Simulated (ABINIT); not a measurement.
# AlH3 (Pm-3m): from the cell to the phonon bands, part 5 of 7

How does AlH3 (Pm-3m) vibrate, and is this structure a minimum?

ABINIT 10.8.3; DFT LDA, scalar-relativistic, plane waves, PseudoDojo stringent norm-conserving pseudopotentials.

So far. Step 7 (Zone-centre response): The acoustic modes at Γ come out as far as 2.0 cm⁻¹ from zero, where they should vanish, a small numerical error. Step 8 (Zone-centre analysis): The rule moves no optical mode by more than 0.1 cm⁻¹. The relaxed cell has a = 3.387 Å (conventional setting).

The structure was built from a prototype and need not be the compound's stable phase.

## Step 11: Linear response at Γ

The zone centre is solved again, so that all wavevectors share one k mesh.

dfpt_gamma.abi reads:

```

# common to the responses
getwfk_filepath "gso_WFK"
kptopt 2
nqpt 1
qpt 0.0 0.0 0.0
asr 0
chneut 0

# displacements
rfphon 1
rfatpol 1 4
rfdir 1 1 1
tolvrs 1.0d-10
prtwf 0

# basis, mesh and filling
ecut 31.0
ngkpt 4 4 4
nshiftk 1
shiftk 0.0 0.0 0.0
istwfk *1
occopt 3
tsmear 0.01
nband 8
nstep 100
diemac 1000000.0
prtebands 0
prtgsr 0
useylm 1

# cell and atoms
acell 6.400742674 6.400742674 6.400742674
rprim 
    1.0 0.0 0.0
    0.0 1.0 0.0
    0.0 0.0 1.0
ntypat 2
znucl 13 1
natom 4
typat 1 2 2 2
xred 
    0.0 0.0 0.0
    0.5 0.0 0.0
    0.0 0.5 0.0
    0.0 0.0 0.5
pp_dirpath "./pseudo"
pseudos "Al.upf, H.upf"
```

Command:

```
$ OMP_NUM_THREADS=1 mpirun -n 2 abinit dfpt_gamma.abi > dfpt_gamma.log
```

Numbers of over 12 decimals in the logs are rounded to 6 here.

dfpt_gamma.abo, the main output file:

```text
[banners, grids, parts of the stress and lines that vanish by symmetry left out]
- input  file    -> dfpt_gamma.abi
- output file    -> dfpt_gamma.abo
- root for input  files -> dfpt_gammai
- root for output files -> dfpt_gammao

 Symmetries : space group Pm -3 m (#221); Bravais cP (primitive cubic)
================================================================================
 Values of the parameters that define the memory need of the present run (RF).
     intxc =       0      iscf =       7    lmnmax =      18     lnmax =       6
     mgfft =      36  mpssoang =       3    mqgrid =    3001     natom =       4
  nloc_mem =       1    nspden =       1   nspinor =       1    nsppol =       1
      nsym =      48    n1xccc =    2501    ntypat =       2    occopt =       3
   xclevel =       1
-    mband =           8        mffmem =           1         mkmem =          18
-   mkqmem =          18        mk1mem =          18           mpw =        2176
      nfft =       46656          nkpt =          36
- my_mband =           8
================================================================================
================================================================================

--------------------------------------------------------------------------------
------------- Echo of variables that govern the present computation ------------
--------------------------------------------------------------------------------
-
- outvars: echo of selected default values
-   iomode0 =  0 , fftalg0 =312 , wfoptalg0 =  0
-
- outvars: echo of global parameters not present in the input file
-  max_nthreads =    1
-
 -outvars: echo values of preprocessed input variables
 [... echo left out ...]
================================================================================

 chkinp: Checking input parameters for consistency.

[...]
== DATASET  1 ==================================================================
-   mpi_nproc: 2, omp_nthreads: 1 (-1 if OMP is not activated)

--- !DatasetInfo
iteration_state: {dtset: 1, }
dimensions: {natom: 4, nkpt: 36, mband: 8, nsppol: 1, nspinor: 1, nspden: 1, mpw: 2176, }
cutoff_energies: {ecut:  31.0, pawecutdg:  -1.0, }
electrons: {nelect:   6.00000000E+00, charge:   0.00000000E+00, occopt:   3.00000000E+00, tsmear:   1.00000000E-02, }
meta: {optdriver: 1, rfphon: 1, }
...

 mkfilename: getwfk from: gso_WFK

 Real(R)+Recip(G) space primitive vectors, cartesian coordinates (Bohr,Bohr^-1):
 R(1)=  6.4007427  0.0000000  0.0000000  G(1)=  0.1562319  0.0000000  0.0000000
 R(2)=  0.0000000  6.4007427  0.0000000  G(2)=  0.0000000  0.1562319  0.0000000
 R(3)=  0.0000000  0.0000000  6.4007427  G(3)=  0.0000000  0.0000000  0.1562319
 Unit cell volume ucvol=  2.6223527E+02 bohr^3
 Angles (23,13,12)=  9.00000000E+01  9.00000000E+01  9.00000000E+01 degrees
 setup1 : take into account q-point for computing boxcut.

 getcut: wavevector=  0.0000  0.0000  0.0000  ngfft=  36  36  36
         ecut(hartree)=     31.000   => boxcut(ratio)=   2.24402

 getcut : COMMENT -
  Note that boxcut > 2.2 ; recall that boxcut=Gcut(box)/Gcut(sphere) = 2
  is sufficient for exact treatment of convolution.
  Such a large boxcut is a waste : you could raise ecut
  e.g. ecut=   39.025999 Hartrees makes boxcut=2

--- Pseudopotential description ------------------------------------------------
- pspini: atom type   1  psp file is ./pseudo/Al.upf

- pspini: atom type   2  psp file is ./pseudo/H.upf

   9.82552456E+00                                ecore*ucvol(ha*bohr**3)
--------------------------------------------------------------------------------

 ==>  initialize data related to q vector <==

 The list of irreducible perturbations for this q vector is:
    1)    idir= 1    ipert=   1
    2)    idir= 1    ipert=   2
    3)    idir= 2    ipert=   2

[...]
The perturbation idir=   2  ipert=   1 is
 symmetric of a previously calculated perturbation.
 So, its SCF calculation is not needed.

 The perturbation idir=   3  ipert=   1 is
 symmetric of a previously calculated perturbation.
 So, its SCF calculation is not needed.

 The perturbation idir=   3  ipert=   2 is
 symmetric of a previously calculated perturbation.
 So, its SCF calculation is not needed.

 The perturbation idir=   1  ipert=   3 is
 symmetric of a previously calculated perturbation.
 So, its SCF calculation is not needed.

[...]
The perturbation idir=   2  ipert=   4 is
 symmetric of a previously calculated perturbation.
 So, its SCF calculation is not needed.

 The perturbation idir=   3  ipert=   4 is
 symmetric of a previously calculated perturbation.
 So, its SCF calculation is not needed.

--------------------------------------------------------------------------------
 Perturbation wavevector (in red.coord.)   0.000000  0.000000  0.000000
 Perturbation : displacement of atom   1   along direction   1
 Found     8 symmetries that leave the perturbation invariant.

[...]
dfpt_looppert : total number of electrons, from k and k+q
  fully or partially occupied states are    6.000000E+00 and    6.000000E+00.
 Initialisation of the first-order wave-functions :
  ireadwf=   0

--- !BeginCycle
iteration_state: {dtset: 1, }
solver: {iscf: 7, nstep: 100, nline: 4, wfoptalg: 0, }
tolerances: {tolvrs: 1.00E-10, }
...

     iter   2DEtotal(Ha)        deltaE(Ha) residm    vres2
-ETOT  1   4.089494     -2.373E+01 3.339E-01 6.771E+02
 ETOT  2   3.893651     -1.958E-01 4.991E-03 9.470E+00
 ETOT  3   3.892707     -9.446E-04 4.204E-05 8.933E-01
 ETOT  4   3.892607     -9.970E-05 3.579E-06 1.290E-02
 ETOT  5   3.892606     -1.264E-06 7.736E-08 3.384E-05
[...]
At SCF step    8       vres2   =  1.97E-12 < tolvrs=  1.00E-10 =>converged.
[...]
Mean square residual over all n,k,spin=   11.596E-16; max=  67.805E-15

 Thirteen components of 2nd-order total energy (hartree) are
 1,2,3: 0th-order hamiltonian combined with 1st-order wavefunctions
     kin0=   1.99342249E+01 eigvalue=   9.99659030E-01  local=  -1.37498077E+01
 4,5,6: 1st-order hamiltonian combined with 1st and 0th-order wfs
 loc psp =  -1.01277860E+01  Hartree=   3.85650685E+00     xc=  -1.64933863E+00
 note that "loc psp" includes a xc core correction that could be resolved
 7,8,9: eventually, occupation + non-local contributions
    edocc=   1.60678905E+00     enl0=   1.29331641E+01   enl1=  -3.77346094E+01
 1-9 gives the relaxation energy (to be shifted if some occ is /=2.0)
   erelax=  -2.39311977E+01
 10,11,12 Non-relaxation  contributions : frozen-wavefunctions and Ewald
 fr.local=  -8.26092017E+00 fr.nonlo=   3.11990131E+01  Ewald=   5.88980276E+00
 13,14 Frozen wf xc core corrections (1) and (2)
 frxc 1  =  -3.94425163E+00  frxc 2 =   2.94015926E+00
 Resulting in :
 2DEtotal=    0.3892605617E+01 Ha. Also 2DEtotal=    0.105923194954E+03 eV
    (2DErelax=   -2.3931197673E+01 Ha. 2DEnonrelax=    2.7823803290E+01 Ha)
    (  non-var. 2DEtotal :    3.8926056234E+00 Ha)

[...]
Perturbation wavevector (in red.coord.)   0.000000  0.000000  0.000000
 Perturbation : displacement of atom   2   along direction   1
 Found     8 symmetries that leave the perturbation invariant.

[...]
dfpt_looppert : total number of electrons, from k and k+q
  fully or partially occupied states are    6.000000E+00 and    6.000000E+00.
 Initialisation of the first-order wave-functions :
  ireadwf=   0

--- !BeginCycle
iteration_state: {dtset: 1, }
solver: {iscf: 7, nstep: 100, nline: 4, wfoptalg: 0, }
tolerances: {tolvrs: 1.00E-10, }
...

     iter   2DEtotal(Ha)        deltaE(Ha) residm    vres2
-ETOT  1   6.601452     -4.785E+01 4.078E-01 3.367E+03
[...]
At SCF step    8       vres2   =  1.53E-11 < tolvrs=  1.00E-10 =>converged.
[...]
Mean square residual over all n,k,spin=   19.840E-16; max=  73.620E-15

 Thirteen components of 2nd-order total energy (hartree) are
 1,2,3: 0th-order hamiltonian combined with 1st-order wavefunctions
     kin0=   4.47881059E+01 eigvalue=   1.47284809E+00  local=  -1.14577888E+01
 4,5,6: 1st-order hamiltonian combined with 1st and 0th-order wfs
 loc psp =  -7.16428328E+01  Hartree=   1.47948711E+01     xc=  -7.41967535E+00
 note that "loc psp" includes a xc core correction that could be resolved
 7,8,9: eventually, occupation + non-local contributions
    edocc=   7.05040477E+00     enl0=  -2.30826499E-01   enl1=  -2.63530451E+01
 1-9 gives the relaxation energy (to be shifted if some occ is /=2.0)
   erelax=  -4.89979388E+01
 10,11,12 Non-relaxation  contributions : frozen-wavefunctions and Ewald
 fr.local=   2.40154150E+01 fr.nonlo=   1.17118069E+01  Ewald=   1.87256090E+01
 13,14 Frozen wf xc core corrections (1) and (2)
 frxc 1  =   0.00000000E+00  frxc 2 =   0.00000000E+00
 Resulting in :
 2DEtotal=    0.5454892188E+01 Ha. Also 2DEtotal=    0.148435178268E+03 eV
    (2DErelax=   -4.8997938771E+01 Ha. 2DEnonrelax=    5.4452830959E+01 Ha)
    (  non-var. 2DEtotal :    5.4548920065E+00 Ha)

[...]
Perturbation wavevector (in red.coord.)   0.000000  0.000000  0.000000
 Perturbation : displacement of atom   2   along direction   2
 Found     4 symmetries that leave the perturbation invariant.

--------------------------------------------------------------------------------

--------------------------------------------------------------------------------

 dfpt_looppert : total number of electrons, from k and k+q
  fully or partially occupied states are    6.000000E+00 and    6.000000E+00.
 Initialisation of the first-order wave-functions :
  ireadwf=   0

--- !BeginCycle
iteration_state: {dtset: 1, }
solver: {iscf: 7, nstep: 100, nline: 4, wfoptalg: 0, }
tolerances: {tolvrs: 1.00E-10, }
...

     iter   2DEtotal(Ha)        deltaE(Ha) residm    vres2
-ETOT  1  0.643610     -4.392E+01 1.687E-01 6.171E+02
[...]
ETOT  7  0.481063     -4.711E-11 2.373E-11 2.494E-09
 ETOT  8  0.481063      1.691E-12 3.714E-13 2.165E-11

 At SCF step    8       vres2   =  2.16E-11 < tolvrs=  1.00E-10 =>converged.
[...]
Mean square residual over all n,k,spin=   48.598E-16; max=  37.144E-14

 Thirteen components of 2nd-order total energy (hartree) are
 1,2,3: 0th-order hamiltonian combined with 1st-order wavefunctions
     kin0=   4.46856211E+01 eigvalue=   1.48695942E+00  local=  -1.00392266E+01
 4,5,6: 1st-order hamiltonian combined with 1st and 0th-order wfs
 loc psp =  -6.29498747E+01  Hartree=   1.00578911E+01     xc=  -5.92633859E+00
 note that "loc psp" includes a xc core correction that could be resolved
 7,8,9: eventually, occupation + non-local contributions
    edocc=   4.22745320E+00     enl0=  -4.10824963E-01   enl1=  -2.52131948E+01
 1-9 gives the relaxation energy (to be shifted if some occ is /=2.0)
   erelax=  -4.40815349E+01
 10,11,12 Non-relaxation  contributions : frozen-wavefunctions and Ewald
 fr.local=   3.57578039E+01 fr.nonlo=   1.32594295E+01  Ewald=  -4.45463555E+00
 13,14 Frozen wf xc core corrections (1) and (2)
 frxc 1  =   0.00000000E+00  frxc 2 =   0.00000000E+00
 Resulting in :
 2DEtotal=    0.4810629229E+00 Ha. Also 2DEtotal=    0.130903890036E+02 eV
    (2DErelax=   -4.4081534874E+01 Ha. 2DEnonrelax=    4.4562597797E+01 Ha)
    (  non-var. 2DEtotal :    4.8106307237E-01 Ha)

[...]
---- first-order wavefunction calculations are completed ----

 ==> Compute Derivative Database <==

 [... matrices left out ...]
  Phonon wavevector (reduced coordinates) :  0.00000  0.00000  0.00000
 Phonon energies in Hartree :
  -2.369191E-06 -2.369190E-06 -2.369188E-06  2.176951E-03  2.176951E-03
   2.176951E-03  2.521965E-03  2.521965E-03  2.521965E-03  8.722332E-03
   8.722332E-03  8.722332E-03
 Phonon frequencies in cm-1    :
- -5.199773E-01 -5.199771E-01 -5.199766E-01  4.777855E+02  4.777855E+02
-  4.777855E+02  5.535074E+02  5.535074E+02  5.535074E+02  1.914331E+03
-  1.914331E+03  1.914331E+03

== END DATASET(S) ==============================================================
================================================================================

 -outvars: echo values of variables after computation
            acell      6.4007426740E+00  6.4007426740E+00  6.4007426740E+00 Bohr
           etotal      4.8106292290E-01
            fcart      0.0000000000E+00  0.0000000000E+00  0.0000000000E+00
           strten      0.0000000000E+00  0.0000000000E+00  0.0000000000E+00
================================================================================
```

The job ended after 18 s (2 MPI ranks of Intel Xeon at 2.70GHz, shared host).

Read from the output:

* largest acoustic frequency at the zone centre before the sum rule: -0.52 cm⁻¹
* highest optical zone-centre mode (no LO-TO term): 1914 cm⁻¹
* lowest optical zone-centre mode: 477.8 cm⁻¹

The acoustic modes at Γ come out as far as 0.5 cm⁻¹ from zero, where they should vanish, a small numerical error.

(Part 5 of 7 ends here.)

[Host names and launcher messages were left out of these logs when they were recorded.]

[Logs are printed without paths, hosts, clocks, repeated set-up lines and the standing remarks that a program may print on its own settings, such as how far it seeks lower states.]

[Hosts, paths, dates, database ids (printed as entryN), source tags and the programs' standing remarks are cut or masked in the printed files.]
